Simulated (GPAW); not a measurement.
# S K-edge XANES of zinc-blende (ZnS)₁₋ₓ(CdS)ₓ at x = 0.25, part 3 of 3

Aim: the S K edge in zinc-blende (ZnS)₁₋ₓ(CdS)ₓ at x = 0.25, one member of a composition series.

GPAW 26.7.0; X-ray absorption from dipole matrix elements to empty bands, plane-wave PAW PBE.

So far. Step 5 (Spectrum with XCH, S atom 4): Main maxima below 24 eV (height): 2.8 eV (1.91), 4.0 eV (1.65), 6.3 eV (1.74) and 14.8 eV (1.19). A K edge sees empty p states on the absorber. Step 5 (Spectrum with XCH, S atom 4): The total-energy difference is 2484.28 eV. One term is added: -16.94 eV, since the hole is spin-paired here and a spin-polarised one costs that much less in the free atom (computed apart). The photon energy is then 2467.34 eV.

## 7. Spectrum with XCH, Zn atom 1

The holes are 7.8 Å apart. The excited electron is kept in the cell, where it fills the lowest empty states and screens the hole. After the field has converged, empty bands are computed with the density fixed and the dipole matrix elements are summed.

The absorber has 2 S at 2.35 Å and 2 S at 2.39 Å (tetrahedral).

File xas.py:

```python
import numpy as np
from ase import Atoms
from ase.parallel import parprint, paropen
from gpaw import GPAW, PW, FermiDirac, Mixer, MixerDif, setup_paths
from gpaw.test import gen
setup_paths.insert(0, '.')
gen('Zn', name='fch1s', xcname='PBE', corehole=(1, 0, 1), write_xml=True)
from gpaw.mpi import world
world.barrier()

atoms = Atoms('ZnSZnSZnSCdSZnSZnSZnSCdS',
    cell=[[0, 5.5125, 5.5125],
     [5.5125, 0, 5.5125],
     [5.5125, 5.5125, 0]],
    scaled_positions=[[0.9998594, 0.00075, 0.9984545],
     [0.1243513, 0.1251575, 0.1243739],
     [0.9986238, 0.0030415, 0.4977733],
     [0.132388, 0.1064383, 0.6290051],
     [0.9997849, 0.498344, 0.0014661],
     [0.1305435, 0.6307761, 0.1068498],
     [0.0025263, 0.4979731, 0.49853],
     [0.1118077, 0.6390541, 0.637732],
     [0.499048, 0.9989721, 0.0001076],
     [0.6249732, 0.1244244, 0.1236565],
     [0.5013297, 0.999201, 0.4965245],
     [0.6305451, 0.1052036, 0.6303717],
     [0.4987889, 0.4980188, 0.0027808],
     [0.6310088, 0.6294278, 0.1076138],
     [0.5011559, 0.496756, 0.4995685],
     [0.6126135, 0.635769, 0.6385569]],
    pbc=True)
atoms.calc = calc = GPAW(legacy_gpaw=True, mode=PW(400, force_complex_dtype=True), xc='PBE', setups={0: 'fch1s'},
    kpts={'size': (3, 3, 3), 'gamma': True}, occupations=FermiDirac(0.04),
    charge=-1, mixer=Mixer(0.1, 5, 50), maxiter=150,
    convergence={'density': 0.0001, 'eigenstates': 1e-6}, txt='scf.txt')
energy = atoms.get_potential_energy() + calc.get_reference_energy()
ef = calc.get_fermi_level()
out = dict(energy=energy, fermi=ef, forces=atoms.get_forces().tolist())
parprint(f'all-electron energy {energy:.4f} eV, Fermi level {ef:.4f} eV')
ev = np.array([[calc.get_eigenvalues(k, s) for k in range(len(calc.get_ibz_k_points()))] for s in range(calc.get_number_of_spins())])
out['homo'], out['lumo'], out['counts'] = ev[ev < ef].max(), ev[ev > ef].min(), sorted(set((ev < ef).sum((0, 2)).tolist()))
out['filled'] = (ev[:, 0] < ef).sum(1).tolist()

from ase.units import Ha
from gpaw.xas import dipole_matrix_elements
nb = int(calc.get_number_of_electrons() / 2) + 172
top, nb = nb, nb + 8 + nb // 12
nscf = calc.fixed_density(kpts={'size': (4, 4, 4), 'gamma': True}, nbands=nb,
    convergence={'bands': top, 'eigenstates': 5e-3}, maxiter=60, txt='nscf.txt')
cell = atoms.cell.array
ops = [cell.T @ U.T @ np.linalg.inv(cell.T) for U in nscf.wfs.kd.symmetry.op_scc]
filled = [72]  # bands filled in the ground state, by spin
E = np.arange(-6, 30, 0.1)
fwhm = np.interp(E, [4, 25], [1.67, 3.5])
Y, X, zero, highest = 0, 0, 1e9, 1e9
for spin in range(nscf.get_number_of_spins()):
    wfs = nscf.wfs
    mine = wfs.bd.get_slice()  # this rank's bands
    A = dipole_matrix_elements(wfs.setups[0])
    eps = np.zeros((wfs.kd.nibzkpts, nb))
    d = np.zeros((3, A.shape[1], wfs.kd.nibzkpts, nb), complex)
    for kpt in wfs.kpt_u:
        if kpt.s == spin and 0 in kpt.P_ani:
            eps[kpt.k, mine] = kpt.eps_n * Ha
            d[:, :, kpt.k, mine] = (kpt.weight * wfs.nspins / 2) ** 0.5 * np.inner(A, kpt.P_ani[0])
    world.sum(eps)
    world.sum(d)
    T = np.einsum('amkn,bmkn->abkn', d, d.conj()).real
    T = sum(np.einsum('ai,ijkn,bj->abkn', R, T, R) for R in ops) / len(ops)
    empty = np.ones_like(eps, bool) & (np.arange(nb) >= filled[spin])
    zero, highest = min(zero, eps[empty].min()), min(highest, eps[:, top - 1].min())
    lines = [(eps, T, empty)] if spin == 0 else lines + [(eps, T, empty)]
for eps, T, empty in lines:
    f = np.einsum('aakn->akn', T).reshape(3, -1)
    x = eps.ravel() - zero
    w = np.interp(x, E, fwhm) / 2.35482
    g = np.exp(-0.5 * ((E[:, None] - x) / w) ** 2) / (w * (2 * np.pi) ** 0.5)
    Y = Y + (f * empty.ravel()) @ g.T
    X = X + (f * ~empty.ravel()) @ g.T
out.update(E=E.round(2).tolist(), xas=Y.tolist(), xes=X.tolist(), zero=zero, valid=highest - zero, nk=len(eps), nb=nb)
for i in range(0, len(E), 10):
    parprint(f'{E[i]:7.2f}', *(f'{v:10.3e}' for v in Y[:, i]))
import json
with paropen('out.json', 'w') as f:
    json.dump(out, f)
```

The run is started by

```console
> OMP_NUM_THREADS=1 mpirun -n 4 gpaw python xas.py
```

Numbers of over 12 decimals in the logs are rounded to 6 here.

Log:

```text
Input parameters:
  charge: -1
  convergence: {density: 0.0001,
                eigenstates: 1e-06}
  kpts: {gamma: True,
         size: (3, 3, 3)}
  maxiter: 150
  mixer: {backend: pulay,
          beta: 0.1,
          method: separate,
          nmaxold: 5,
          weight: 50}
  mode: {ecut: 400.0,
         force_complex_dtype: True,
         name: pw}
  occupations: {fixmagmom: False,
[...]
*d    :    -0.022506
--------------------------------

Diagonalizing with gridspacing h=0.050

state   all-electron     PAW
-------------------------------
4s:      -0.591866    -0.592148
4p:      -0.335189    -0.335391
3d:      -1.022506    -1.022962
*f:                   -0.019081
-------------------------------
all-electron energy -674735.8316 eV, Fermi level 6.6298 eV
[...]
28.00  1.773e-07  1.748e-07  1.744e-07
  29.00  1.709e-07  1.658e-07  1.653e-07
[key lines of the parts left out:]
Converged after 16 iterations.
Dipole moment: (-29.552514, -26.891555, -26.950095) |e|*Ang
Free energy:    -59.455407
Fermi level: 6.62979
```

Wall time 4.4 min (4 MPI ranks of Intel Xeon at 2.60GHz (Ice Lake), shared host); peak memory 0.78 GiB; 18 min of CPU time.

The Zn K spectrum, Zn atom 1, excited-electron core hole (neutral cell) (energy from the bottom of the conduction band, which holds the excited electron; intensity scaled to a mean of 1 over the first 20 eV):

| E (eV) | isotropic | ε ∥ x | ε ∥ y |
| --- | --- | --- | --- |
| -2.0 | 0.00 | 0.00 | 0.00 |
| -1.5 | 0.00 | 0.00 | 0.00 |
| -1.0 | 0.00 | 0.00 | 0.00 |
| -0.5 | 0.01 | 0.00 | 0.01 |
| 0.0 | 0.02 | 0.02 | 0.02 |
| 0.5 | 0.07 | 0.06 | 0.07 |
| 1.0 | 0.17 | 0.14 | 0.18 |
| 1.5 | 0.36 | 0.29 | 0.39 |
| 2.0 | 0.63 | 0.52 | 0.68 |
| 2.5 | 0.90 | 0.76 | 0.97 |
| 3.0 | 1.09 | 0.95 | 1.16 |
| 3.5 | 1.27 | 1.18 | 1.32 |
| 4.0 | 1.58 | 1.55 | 1.59 |
| 4.5 | 1.92 | 1.96 | 1.90 |
| 5.0 | 2.05 | 2.13 | 2.01 |
| 5.5 | 1.82 | 1.90 | 1.78 |
| 6.0 | 1.41 | 1.48 | 1.38 |
| 6.5 | 1.07 | 1.11 | 1.04 |
| 7.0 | 0.89 | 0.92 | 0.87 |
| 7.5 | 0.88 | 0.89 | 0.87 |
| 8.0 | 0.94 | 0.95 | 0.94 |
| 8.5 | 1.00 | 1.00 | 1.00 |
| 9.0 | 0.99 | 1.00 | 0.99 |
| 9.5 | 0.92 | 0.94 | 0.91 |
| 10.0 | 0.87 | 0.91 | 0.86 |
| 10.5 | 0.88 | 0.92 | 0.86 |
| 11.0 | 0.93 | 0.96 | 0.92 |
| 11.5 | 0.99 | 1.00 | 0.98 |
| 12.0 | 1.02 | 1.01 | 1.02 |
| 12.5 | 1.02 | 1.00 | 1.03 |
| 13.0 | 1.01 | 0.99 | 1.01 |
| 13.5 | 1.00 | 0.98 | 1.00 |
| 14.0 | 0.99 | 0.98 | 0.99 |
| 14.5 | 0.98 | 0.98 | 0.98 |
| 15.0 | 0.99 | 0.99 | 0.99 |
| 15.5 | 1.00 | 1.00 | 1.00 |
| 16.0 | 1.01 | 1.01 | 1.01 |
| 16.5 | 1.02 | 1.01 | 1.02 |
| 17.0 | 1.02 | 1.01 | 1.02 |
| 17.5 | 1.00 | 1.00 | 1.01 |
| 18.0 | 0.98 | 0.97 | 0.98 |
| 18.5 | 0.94 | 0.94 | 0.94 |
| 19.0 | 0.90 | 0.90 | 0.89 |
| 19.5 | 0.85 | 0.87 | 0.85 |
| 20.0 | 0.81 | 0.83 | 0.80 |
| 20.5 | 0.78 | 0.81 | 0.77 |
| 21.0 | 0.77 | 0.80 | 0.75 |
| 21.5 | 0.77 | 0.80 | 0.75 |
| 22.0 | 0.78 | 0.81 | 0.77 |
| 22.5 | 0.80 | 0.82 | 0.79 |
| 23.0 | 0.82 | 0.83 | 0.81 |
| 23.5 | 0.83 | 0.84 | 0.83 |
| 24.0 | 0.84 | 0.84 | 0.84 |
| 24.5 | 0.85 | 0.84 | 0.86 |
| 25.0 | 0.87 | 0.86 | 0.88 |
| 25.5 | 0.90 | 0.88 | 0.91 |
| 26.0 | 0.94 | 0.92 | 0.95 |
| 26.5 | 0.98 | 0.97 | 0.99 |
| 27.0 | 1.02 | 1.01 | 1.02 |
| 27.5 | 1.04 | 1.04 | 1.04 |
| 28.0 | 1.05 | 1.06 | 1.04 |

Main maxima below 27 eV (height): 5.0 eV (2.05), 8.6 eV (1.01) and 16.6 eV (1.02). 

The total-energy difference is 9692.63 eV. One term is added: -30.96 eV, since the hole is spin-paired here and a spin-polarised one costs that much less in the free atom (computed apart). The photon energy is then 9661.67 eV. The tabulated edge of the element is 9659 eV. The functional leaves an error of a few eV in such absolute values.

## 8. What came out

```
absorber and edge                               : S K, atom 4 of the ground-state input (counted from 1)
surroundings                                    : 3 Zn at 2.35 Å and 1 Cd at 2.49 Å (distorted tetrahedral)
highest intensity below 16 eV                   : 2.8 eV above the zero, height 1.91
photon energy of the zero, with the added terms : 2467.3 eV (raw 2484.3 eV; uncertain by a few eV)
```

In words: The S K edge of atom 4, with 3 Zn at 2.35 Å and 1 Cd at 2.49 Å (distorted tetrahedral), has its highest intensity of the first 16 eV at 2.8 eV above the zero, near 2470 eV in photon energy (uncertain by a few eV), 1.9 times the mean level of the first 20 eV (Gaussian full width 0.9 eV up to 4 eV, rising linearly to 3.5 eV at 25 eV). The mesh is coarse (0.25 Å⁻¹ between points), so small maxima may be mesh ripples.

[Banner, clock and machine lines of the logs are left out without a mark of their own.]

[Logs are printed without paths, hosts, clocks, repeated set-up lines and the standing remarks that a program may print on its own settings, such as how far it seeks lower states.]

[Hosts, paths, dates, database ids (printed as entryN), source tags and the programs' standing remarks are cut or masked in the printed files.]

[Lists of maxima count a maximum above −3 eV only where it reaches 4 % of the highest in the window and stands out from its surroundings by 2 % of it (1.5 % where it reaches 55 %); shoulders and weaker maxima are passed over, and of the rest the first, up to two pre-edge ones and the few strongest are named.]
